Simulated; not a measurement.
**Changed inputs in constrained RPA: Tl2NiF6 (started from the K2PtCl6 type) (Fm-3m)**

Wanted: the sensitivity and cost of U and J for Tl2NiF6 (started from the K2PtCl6 type) (Fm-3m).

Calculated with an electronic-structure code; constrained RPA on LDA, plane waves, PAW.

The structure was built from a prototype and need not be the compound's stable phase.

## 1. Set-up

It takes space group Fm-3m (No. 225, cubic). Conventional cell: a = 8.173 Å, b = 8.173 Å, c = 8.173 Å, α = 90.00°, β = 90.00°, γ = 90.00°. Tl has 12 F at 2.90 Å nearest. Nearest to Ni lie 6 F at 1.76 Å. Nearest to F lie 1 Ni at 1.76 Å. Farther neighbours and most contacts between anions are not listed.

The structure was relaxed with LDA. The structure type comes from a generator and need not be one that this composition takes. The structure was generated from a model, not taken from a measurement. The runs that relaxed it are not among those shown. The program's search for lower electronic states was switched off, so nothing shows that the state found is the lowest. Spin-orbit coupling is left out unless a step names it. The default PAW set here is soft_2. Its files were made with PBE.

## 2. Base: Ni eg, bands c1 to c2, 4×4×4 mesh, medium accuracy

Constrained RPA screens the interaction with every transition except those inside the target bands, which a later many-body model would treat itself.

input.yaml reads:

```yaml
crystal:
  lattice:
    - [4.08669081, 0.0, 4.08669081]
    - [4.08669081, 4.08669081, 0.0]
    - [0.0, 4.08669081, 4.08669081]
  atoms:
    - { symbol: Tl, position: [0.25, 0.25, 0.25] }
    - { symbol: Tl, position: [0.75, 0.75, 0.75] }
    - { symbol: Ni, position: [0.0, 0.0, 0.0] }
    - { symbol: F, position: [0.2158881884, 0.2158881884, 0.7841118116] }
    - { symbol: F, position: [0.7841118116, 0.7841118116, 0.2158881884] }
    - { symbol: F, position: [0.2158881884, 0.7841118116, 0.2158881884] }
    - { symbol: F, position: [0.7841118116, 0.2158881884, 0.7841118116] }
    - { symbol: F, position: [0.7841118116, 0.2158881884, 0.2158881884] }
    - { symbol: F, position: [0.2158881884, 0.7841118116, 0.7841118116] }
kpoints:
  mp_grid: { grid: [8, 8, 8] }
hamiltonian:
  xc: lda
scf:
  occupations: { method: gaussian, width: 0.08 }
  n_extra_bands: 19
  max_iter: 150
  lower_state_search: "off"
output:
  crpa:
    kmesh: [4, 4, 4]
    target_bands: [c1, c2]
    projections: [{ species: Ni, l: d, shell: 3, orbitals: [dz2, dx2-y2] }]
  local_orbitals:
    kmesh: [8, 8, 8]
    orbitals: [{ species: Ni, l: d, shell: 3, orbitals: [dz2, dx2-y2] }]
    window: { bands: [c1, c2] }
    seedname: lo
```

The run is started by

```console
> dft run input.yaml --threads 4 --pin off --max-ram 14745MiB --backend cpu --events-out ev --progress --plain --runs-dir out
```

Numbers of over 12 decimals in the logs are rounded to 6 here.

Output:

```text
scf.n_extra_bands = 19 over 43 filled bands (N_el = 86.0): the run solves 62 bands
Engine: dft, aarch64-unknown-linux-gnu
Pseudopotentials: kind: paw
Pseudopotential: Tl, paw, valence charge 13, recommended cutoff 420 eV (normal), Tl.paw
Pseudopotential: Ni, paw, valence charge 18, recommended cutoff 420 eV (normal), Ni.paw
Pseudopotential: F, paw, valence charge 7, recommended cutoff 420 eV (normal), F.paw
Functional definition: SPW92
  exchange = slater_x
  correlation = pw_c
Crystal: 9 atoms, lattice volume = 136.504 Å³
Basis set: ecut = 420 eV, 2685 PW (Γ)
Bands: 62, of which v1, the nominal top of the filled ones, is band 43 counted from 1 (42 counted from 0)
Symmetry: 48 space group operations
Space group: Fm-3m (ITA 225), of the structure as read, at distance tolerance 5.1e-5 Å
k-points: 29 of 512
Non-local potential: Tl, projectors of the file, l = 0: 2, l = 1: 2, l = 2: 2, l = 3: 1
Non-local potential: Ni, projectors of the file, l = 0: 3, l = 1: 2, l = 2: 3, l = 3: 1
Non-local potential: F, projectors of the file, l = 0: 2, l = 1: 2, l = 2: 1
PAW form: soft (Blöchl's): semilocal exchange-correlation on the pseudo side does not see the compensation charge
PAW frozen core: Tl, regenerated for the run's functional, and the local potential with it (the file was generated under x = pbe(κ = 0.804, μ = 0.219515), c = pbe(β = 0.066725))
PAW frozen core: Ni, regenerated for the run's functional, and the local potential with it (the file was generated under x = pbe(κ = 0.804, μ = 0.219515), c = pbe(β = 0.066725))
PAW frozen core: F, regenerated for the run's functional, and the local potential with it (the file was generated under x = pbe(κ = 0.804, μ = 0.219515), c = pbe(β = 0.066725))
PAW one-centre angular grid: Tl, 590 points (default); XC on 64 Gauss nodes
PAW one-centre angular grid: Ni, 590 points (default); XC on 64 Gauss nodes
PAW one-centre angular grid: F, 110 points (default); XC on 64 Gauss nodes
Initial density: superposition of atomic densities (neutral atoms: chi_scale 0, normalization atom), corrected by the library's trained network
Initial wavefunctions: pseudopotential atomic-orbital guess
Functional: x = slater, c = lda
SCF iter   1: F=—  HF=-32827.363256 eV  |F-HF|=—  |Δ(HF+E_count)|=         —  Δρ=2.27e-2  dr2=4.90e-1  ethr=1.77e-3  ⟨swp⟩=5.4  Hψ=6661  notcnv=0  defer=229
preconditioner: auto → Resta (q_TF=auto, 2.526 Å⁻¹)  ε∞=3.5  [insulator: Δε(μ)=0.723 eV  Ē_g=17.902 eV  σ=0.080 eV  W_gap=1.00  n_scr=26 (ndim 8)  ℏωp=28.1 eV  f_vac=0.115  D(μ)=0.00/eV (n_scr^D=0)  ε∞_Penn≈3.5]
SCF iter   2: F=—  HF=-32827.225350 eV  |F-HF|=—  |Δ(HF+E_count)|=   1.38e-1  Δρ=1.13e-2  dr2=9.78e-2  ethr=5.69e-4  ⟨swp⟩=2.2  Hψ=3438  notcnv=0  defer=318
[...]
SCF iter   9: F=-32827.200308 eV  HF=-32827.200308 eV  |F-HF|=7.38e-8  |Δ(HF+E_count)|=   3.69e-8  Δρ=9.31e-6  dr2=8.73e-8  ethr=1.16e-10  ⟨swp⟩=10.5  Hψ=9064  notcnv=0
SCF 1 converged in 9 iterations: F = -32827.200308 eV  dr2 = 8.73e-8
[...]
NSCF: frozen V_eff on 32 k-points
NSCF: frozen V_eff on 8 k-points
[...]
cRPA screening: q 1/64
cRPA screening: q 2/64
cRPA screening: q 10/64 (q-point 3)
cRPA screening: q 14/64 (q-point 6)
cRPA screening: q 20/64 (q-point 7)
cRPA screening: q 44/64 (q-point 8)
cRPA screening: q 56/64 (q-point 11)
cRPA screening: q 59/64 (q-point 28)
SCF converged after 9 iterations
Free energy (F): -32827.200308 eV
Harris-Foulkes:  -32827.200308 eV  (|F-HF|=7.38e-8)
Internal energy: -32827.200306 eV  (E = F + TS)
E sigma→0 (E₀):  -32827.200307 eV
Entropy (-TS):   -0.000002 eV (-0.000 meV/atom)
Fermi energy:    4.592396 eV
--- Per-component energies (eV) ---
  E_band       = -811.718582
  E_kinetic    = 2164.798483
  E_local      = -11966.061249  (includes V_loc(G=0)·N_el)
  E_nonlocal   = 1723.591846
  E_hartree    = 4851.337032
  E_xc         = -1009.037267
  E_vxc        = -998.987466  (∫ρ·V_xc dr)
  E_paw        = -22401.577476  (= ΣΔE_a)
  E_vpaw       = -1437.726368  (= ΣTr[D̂ρ^β])
  E_aug_tail   = 0.013146  (compensation charges beyond the density's cutoff)
  E_ewald      = -6191.095330
  E_core_change = 0.830509  (= ΣΔE_core)
  E_smearing   = -0.000002  (= −TS)
  E_closure    = -0.000000  (closes the sum)
  Σ components = -32827.200308   (vs F -32827.200308, Δ=0.00e0)
--- Band table (eV; the first three rows and the last of 29) ---
  k-point 0: bands = [... 39 lower, 2.6849, 2.6849, 2.6849, 2.7794, 5.1913, 5.1913, 11.1399, 11.1399, ... 15 higher]
  k-point 1: bands = [... 39 lower, 2.4857, 2.7231, 2.7231, 3.1713, 5.1745, 5.1745, 10.9681, 11.1261, ... 15 higher]
  k-point 2: bands = [... 39 lower, 2.8062, 2.8062, 2.9850, 3.6315, 5.1349, 5.1349, 10.5889, 11.1156, ... 15 higher]
  k-point 28: bands = [... 39 lower, 2.6909, 3.0643, 4.2621, 4.2621, 4.9056, 5.1107, 9.2328, 9.5176, ... 15 higher]
--- cRPA (band scheme, projected local orbitals): target bands 44..45 (1-based), 2 Wannier function(s), 4×4×4 mesh, 90 bands' worth read of 95 solved, ecut_chi 136.0 eV, v(q+G=0) probe_charge, pair densities all_electron ---
  bands read: the sum over 90 bands ends inside a degenerate multiplet in 4 slots, whose members it reads at an even weight; the widest, k=0: bands 89 to 91 (counted from 1) at 2/3 each
  χ-basis size per q: N_G = 468..531
  window electrons = 0.0000, filled by tetrahedron_uncorrected; constrained ε̄⁻¹(q = 0, 0) head = 0.289031; min gauge Gram eig = 0.4575
  Kanamori averages over each shell's own Wannier functions (sites counted from 0, functions from 1):
    Site 2, 3D, 2 of 5 d orbitals (Wannier functions 1, 2; wannier90's mr 1, 4):
      screened: U = 4.3356 eV, U' = 3.4058 eV, J = 0.4649 eV
      screened, to within: U = 7.6e-3 eV, U' = 7.6e-3 eV, J = 6.7e-4 eV
      bare: V = 15.7483 eV, V' = 14.0896 eV, J = 0.8294 eV
  Hermiticity witness max|P − P†| over intra, direct and exchange elements: 7.11e-15 eV (screened), 8.83e-25 eV (bare)
  Reality witness max|Im| over intra, direct and exchange elements: 1.87e-20 eV (screened), 5.67e-20 eV (bare)
```

Run time: 1.7 min. Hardware: 4 threads of Arm Neoverse V1, shared host; peak memory 1.2 GiB.

Numbers from this step:

* U: 4.336 eV
* U prime (inter-orbital): 3.406 eV
* J: 0.4649 eV
* bare V: 15.75 eV
* bare J: 0.8294 eV
* stated bound on U: 0.007589 eV
* U over bare V: 0.2753
* electrons in the window: 0
* head of the constrained inverse dielectric matrix: 0.2890
* least eigenvalue of the projection's overlap: 0.4575
* target functions: 2
* bands in the sums: 90
* r.m.s. miss of the model bands: 1.01e-4 eV
* width of the target bands: 0.4064 eV
* weight of the projected orbitals in the window: 0.4663

On the Ni eg shell, screening brings the on-site interaction from 15.7 eV down to U = 4.34 eV.

## 3. Changed: 2×2×2 mesh

input.yaml: that of step 2 with these lines changed.

```diff
@@ -26,9 +26,4 @@
   crpa:
-    kmesh: [4, 4, 4]
+    kmesh: [2, 2, 2]
     target_bands: [c1, c2]
     projections: [{ species: Ni, l: d, shell: 3, orbitals: [dz2, dx2-y2] }]
-  local_orbitals:
-    kmesh: [8, 8, 8]
-    orbitals: [{ species: Ni, l: d, shell: 3, orbitals: [dz2, dx2-y2] }]
-    window: { bands: [c1, c2] }
-    seedname: lo
```

Output:

```text
[...]
Crystal: 9 atoms, lattice volume = 136.504 Å³
Basis set: ecut = 420 eV, 2685 PW (Γ)
Bands: 62, of which v1, the nominal top of the filled ones, is band 43 counted from 1 (42 counted from 0)
[... 1 set-up line as in the run before ...]
[...]
k-points: 29 of 512
[...]
SCF iter   1: F=—  HF=-32827.363256 eV  |F-HF|=—  |Δ(HF+E_count)|=         —  Δρ=2.27e-2  dr2=4.90e-1  ethr=1.77e-3  ⟨swp⟩=5.4  Hψ=6661  notcnv=0  defer=229
[...]
SCF iter   9: F=-32827.200308 eV  HF=-32827.200308 eV  |F-HF|=7.38e-8  |Δ(HF+E_count)|=   3.69e-8  Δρ=9.31e-6  dr2=8.73e-8  ethr=1.16e-10  ⟨swp⟩=10.5  Hψ=9064  notcnv=0
SCF 1 converged in 9 iterations: F = -32827.200308 eV  dr2 = 8.73e-8
[...]
NSCF: frozen V_eff on 3 k-points
[...]
cRPA screening: q 1/8
cRPA screening: q 2/8
cRPA screening: q 6/8 (q-point 4)
SCF converged after 9 iterations
Free energy (F): -32827.200308 eV
[...]
Internal energy: -32827.200306 eV  (E = F + TS)
E sigma→0 (E₀):  -32827.200307 eV
Entropy (-TS):   -0.000002 eV (-0.000 meV/atom)
Fermi energy:    4.592396 eV
[...]
--- Band table (eV; the first three rows and the last of 29) ---
  k-point 0: bands = [... 39 lower, 2.6849, 2.6849, 2.6849, 2.7794, 5.1913, 5.1913, 11.1399, 11.1399, ... 15 higher]
  k-point 1: bands = [... 39 lower, 2.4857, 2.7231, 2.7231, 3.1713, 5.1745, 5.1745, 10.9681, 11.1261, ... 15 higher]
  k-point 2: bands = [... 39 lower, 2.8062, 2.8062, 2.9850, 3.6315, 5.1349, 5.1349, 10.5889, 11.1156, ... 15 higher]
  k-point 28: bands = [... 39 lower, 2.6909, 3.0643, 4.2621, 4.2621, 4.9056, 5.1107, 9.2328, 9.5176, ... 15 higher]
[...]
χ-basis size per q: N_G = 468..531
[...]
Site 2, 3D, 2 of 5 d orbitals (Wannier functions 1, 2; wannier90's mr 1, 4):
      screened: U = 4.1440 eV, U' = 3.2102 eV, J = 0.4669 eV
      screened, to within: U = 6.8e-3 eV, U' = 6.8e-3 eV, J = 7.2e-4 eV
      bare: V = 15.8616 eV, V' = 14.2040 eV, J = 0.8288 eV
[...]
```

It took 18 s on 4 threads; peak memory 0.91 GiB.

Numbers from this step:

```yaml
u: 4.144 eV
u_prime_inter_orbital: 3.210 eV
j: 0.4669 eV
bare_v: 15.86 eV
bare_j: 0.8288 eV
stated_bound_on_u: 0.006796 eV
u_over_bare_v: 0.2613
electrons_in_the_window: 0
head_of_the_constrained_inverse_dielectric_matrix: 0.2235
least_eigenvalue_of_the_projection_s_overlap: 0.4575
target_functions: 2
bands_in_the_sums: 90
width_of_the_target_bands: 0.4064 eV
weight_of_the_projected_orbitals_in_the_window: 0.4663
```

On the Ni eg shell, screening brings the on-site interaction from 15.9 eV down to U = 4.14 eV.

## 4. Changed: sums over states

input.yaml: that of step 3 with these lines changed.

```diff
@@ -26,4 +26,7 @@
   crpa:
-    kmesh: [2, 2, 2]
+    kmesh: [4, 4, 4]
     target_bands: [c1, c2]
     projections: [{ species: Ni, l: d, shell: 3, orbitals: [dz2, dx2-y2] }]
+    accuracy: sum_over_states
+    n_empty_bands: 86
+    ecut_chi: 136
```

Output:

```text
[...]
Crystal: 9 atoms, lattice volume = 136.504 Å³
Basis set: ecut = 420 eV, 2685 PW (Γ)
Bands: 62, of which v1, the nominal top of the filled ones, is band 43 counted from 1 (42 counted from 0)
[... 1 set-up line as in the run before ...]
[...]
k-points: 29 of 512
[...]
χ-basis size per q: N_G = 468..531
[...]
U and J over all bands: no bound (output.crpa.accuracy: sum_over_states); those below are of the sums over the bands read on the sphere of ecut_chi, with what the atoms add
[...]
Site 2, 3D, 2 of 5 d orbitals (Wannier functions 1, 2; wannier90's mr 1, 4):
      screened: U = 4.5365 eV, U' = 3.4463 eV, J = 0.5451 eV
      bare: V = 15.7483 eV, V' = 14.0896 eV, J = 0.8294 eV
[...]
[key lines of the parts left out:]
SCF converged after 9 iterations
Free energy (F): -32827.200308 eV
Fermi energy:    4.592396 eV
```

The job ended after 32 s (4 threads; peak memory 0.94 GiB).

This variant gives U = 4.54 eV against 4.34 eV. It is a finite sum over empty states with no bound on its error and stays out of the table below.

## 5. Changed: accuracy high

input.yaml: that of step 4 with these lines changed.

```diff
@@ -29,4 +29,2 @@
     projections: [{ species: Ni, l: d, shell: 3, orbitals: [dz2, dx2-y2] }]
-    accuracy: sum_over_states
-    n_empty_bands: 86
-    ecut_chi: 136
+    accuracy: high
```

Output:

```text
[...]
Crystal: 9 atoms, lattice volume = 136.504 Å³
Basis set: ecut = 420 eV, 2685 PW (Γ)
Bands: 62, of which v1, the nominal top of the filled ones, is band 43 counted from 1 (42 counted from 0)
[... 1 set-up line as in the run before ...]
[...]
k-points: 29 of 512
[...]
k-point 28: bands = [... 39 lower, 2.6909, 3.0643, 4.2621, 4.2621, 4.9056, 5.1107, 9.2328, 9.5176, ... 15 higher]
[...]
χ-basis size per q: N_G = 468..531
[...]
Site 2, 3D, 2 of 5 d orbitals (Wannier functions 1, 2; wannier90's mr 1, 4):
      screened: U = 4.3356 eV, U' = 3.4058 eV, J = 0.4649 eV
      screened, to within: U = 9.7e-4 eV, U' = 9.7e-4 eV, J = 5.8e-5 eV
      bare: V = 15.7483 eV, V' = 14.0896 eV, J = 0.8294 eV
[...]
[key lines of the parts left out:]
SCF converged after 9 iterations
Free energy (F): -32827.200308 eV
Fermi energy:    4.592396 eV
```

The job ended after 2.3 min (4 threads; peak memory 1.3 GiB).

Numbers from this step:

* U: 4.336 eV
* U prime (inter-orbital): 3.406 eV
* J: 0.4649 eV
* bare V: 15.75 eV
* bare J: 0.8294 eV
* stated bound on U: 9.60e-4 eV
* U over bare V: 0.2753
* electrons in the window: 0
* head of the constrained inverse dielectric matrix: 0.2891
* least eigenvalue of the projection's overlap: 0.4575
* target functions: 2
* bands in the sums: 90
* width of the target bands: 0.4064 eV
* weight of the projected orbitals in the window: 0.4663

On the Ni eg shell, screening brings the on-site interaction from 15.7 eV down to U = 4.34 eV.

## 6. Changed: volume +6 %

The cell differs from the one that the last finished run ended in (a 5.779 → 5.893 Å, b 5.779 → 5.893 Å, c 5.779 → 5.893 Å).

input.yaml: that of step 5 with these lines changed.

```diff
@@ -2,5 +2,5 @@
   lattice:
-    - [4.08669081, 0.0, 4.08669081]
-    - [4.08669081, 4.08669081, 0.0]
-    - [0.0, 4.08669081, 4.08669081]
+    - [4.1668423512, 0.0, 4.1668423512]
+    - [4.1668423512, 4.1668423512, 0.0]
+    - [0.0, 4.1668423512, 4.1668423512]
   atoms:
@@ -29,2 +29,6 @@
     projections: [{ species: Ni, l: d, shell: 3, orbitals: [dz2, dx2-y2] }]
-    accuracy: high
+  local_orbitals:
+    kmesh: [8, 8, 8]
+    orbitals: [{ species: Ni, l: d, shell: 3, orbitals: [dz2, dx2-y2] }]
+    window: { bands: [c1, c2] }
+    seedname: lo
```

Output:

```text
[...]
Crystal: 9 atoms, lattice volume = 144.694 Å³
Basis set: ecut = 420 eV, 2741 PW (Γ)
Bands: 62, of which v1, the nominal top of the filled ones, is band 43 counted from 1 (42 counted from 0)
[... 1 set-up line as in the run before ...]
[...]
k-points: 29 of 512
[...]
k-point 28: bands = [... 39 lower, 2.0174, 2.3770, 3.4024, 3.4024, 4.0508, 4.2323, 8.4261, 8.6930, ... 15 higher]
[...]
χ-basis size per q: N_G = 516..544
[...]
Site 2, 3D, 2 of 5 d orbitals (Wannier functions 1, 2; wannier90's mr 1, 4):
      screened: U = 4.3226 eV, U' = 3.4103 eV, J = 0.4561 eV
      screened, to within: U = 9.1e-3 eV, U' = 9.1e-3 eV, J = 6.7e-4 eV
      bare: V = 15.5058 eV, V' = 13.8541 eV, J = 0.8258 eV
[...]
[key lines of the parts left out:]
SCF converged after 9 iterations
Free energy (F): -32827.085705 eV
Fermi energy:    3.735651 eV
```

It took 1.7 min on 4 threads; peak memory 1.2 GiB; 6.7 min of CPU time.

Numbers from this step:

```yaml
u: 4.323 eV
u_prime_inter_orbital: 3.410 eV
j: 0.4561 eV
bare_v: 15.51 eV
bare_j: 0.8258 eV
stated_bound_on_u: 0.009022 eV
u_over_bare_v: 0.2788
electrons_in_the_window: 0
head_of_the_constrained_inverse_dielectric_matrix: 0.3020
least_eigenvalue_of_the_projection_s_overlap: 0.4585
target_functions: 2
bands_in_the_sums: 90
r_m_s_miss_of_the_model_bands: 8.28e-5 eV
width_of_the_target_bands: 0.3587 eV
weight_of_the_projected_orbitals_in_the_window: 0.4674
```

On the Ni eg shell, screening brings the on-site interaction from 15.5 eV down to U = 4.32 eV.

## 7. Changed: PBEsol

This step: constrained RPA on PBEsol, plane waves, PAW.

input.yaml: that of step 6 with these lines changed.

```diff
@@ -2,5 +2,5 @@
   lattice:
-    - [4.1668423512, 0.0, 4.1668423512]
-    - [4.1668423512, 4.1668423512, 0.0]
-    - [0.0, 4.1668423512, 4.1668423512]
+    - [4.08669081, 0.0, 4.08669081]
+    - [4.08669081, 4.08669081, 0.0]
+    - [0.0, 4.08669081, 4.08669081]
   atoms:
@@ -18,3 +18,3 @@
 hamiltonian:
-  xc: lda
+  xc: pbesol
 scf:
@@ -29,6 +29 @@
     projections: [{ species: Ni, l: d, shell: 3, orbitals: [dz2, dx2-y2] }]
-  local_orbitals:
-    kmesh: [8, 8, 8]
-    orbitals: [{ species: Ni, l: d, shell: 3, orbitals: [dz2, dx2-y2] }]
-    window: { bands: [c1, c2] }
-    seedname: lo
```

Output:

```text
[...]
Crystal: 9 atoms, lattice volume = 136.504 Å³
Basis set: ecut = 420 eV, 2685 PW (Γ)
Bands: 62, of which v1, the nominal top of the filled ones, is band 43 counted from 1 (42 counted from 0)
[... 1 set-up line as in the run before ...]
[...]
k-points: 29 of 512
[...]
k-point 28: bands = [... 39 lower, 2.9865, 3.3485, 4.5829, 4.5829, 5.2903, 5.4879, 9.6188, 9.9172, ... 15 higher]
[...]
χ-basis size per q: N_G = 468..531
[...]
Site 2, 3D, 2 of 5 d orbitals (Wannier functions 1, 2; wannier90's mr 1, 4):
      screened: U = 4.4360 eV, U' = 3.4966 eV, J = 0.4697 eV
      screened, to within: U = 7.8e-3 eV, U' = 7.8e-3 eV, J = 6.8e-4 eV
      bare: V = 15.8422 eV, V' = 14.1816 eV, J = 0.8303 eV
[...]
[key lines of the parts left out:]
SCF converged after 9 iterations
Free energy (F): -33197.298484 eV
Fermi energy:    4.946373 eV
```

Wall time 94 s (4 threads); peak memory 1.2 GiB; 6 min of CPU time.

Numbers from this step:

```yaml
u: 4.436 eV
u_prime_inter_orbital: 3.497 eV
j: 0.4697 eV
bare_v: 15.84 eV
bare_j: 0.8303 eV
stated_bound_on_u: 0.007772 eV
u_over_bare_v: 0.2800
electrons_in_the_window: 0
head_of_the_constrained_inverse_dielectric_matrix: 0.2992
least_eigenvalue_of_the_projection_s_overlap: 0.4615
target_functions: 2
bands_in_the_sums: 90
width_of_the_target_bands: 0.3919 eV
weight_of_the_projected_orbitals_in_the_window: 0.4700
```

On the Ni eg shell, screening brings the on-site interaction from 15.8 eV down to U = 4.44 eV.

## 8. Side by side

Times are wall times on 4 threads of Arm Neoverse V1, shared host, good to a factor of about two.

```tsv
run	bare V (eV)	U (eV)	J (eV)	bound on U (eV)	width (eV)	time
target window	15.75	4.336	0.465	0.0076	0.41	1.7 min
2×2×2 mesh	15.86	4.144	0.467	0.0068	0.41	18 s
accuracy high	15.75	4.336	0.465	0.0010	0.41	2.3 min
volume +6 %	15.51	4.323	0.456	0.0090	0.36	1.7 min
PBEsol	15.84	4.436	0.470	0.0078	0.39	94 s
```

## 9. Outcome

```yaml
target_window: U 4.34 eV, J 0.46 eV
2x2x2_mesh: U 4.14 eV, J 0.47 eV
accuracy_high: U 4.34 eV, J 0.46 eV
volume_plus_6: U 4.32 eV, J 0.46 eV
pbesol: U 4.44 eV, J 0.47 eV
```

**Reading.** 2×2×2 mesh moves U by −0.19 eV at 0.17 times the time. Accuracy high moves U by +0.00 eV (within the solver's bounds, for the mean over orbitals). Volume +6 % moves U by −0.01 eV (within the solver's bounds, for the mean over orbitals). PBEsol moves U by +0.10 eV. The printed bound covers the solver alone, not the mesh, and no denser mesh than the base was run. The parent state is non-magnetic and the interaction static (zero frequency); U depends on the window and the orbitals, so it belongs to this model alone. Spin-orbit coupling, which is strong for atoms this heavy, is left out.

[Paths, hosts, dates, memory and timing lines, banners, echoed tables and standing remarks are left out of the program output.]

[Logs are printed without paths, hosts, clocks, repeated set-up lines and the standing remarks that a program may print on its own settings, such as how far it seeks lower states.]

[Runs of the session that timed out or met a known fault of the program may be left out.]

[Hosts, paths, dates, database ids (printed as entryN), source tags and the programs' standing remarks are cut or masked in the printed files.]
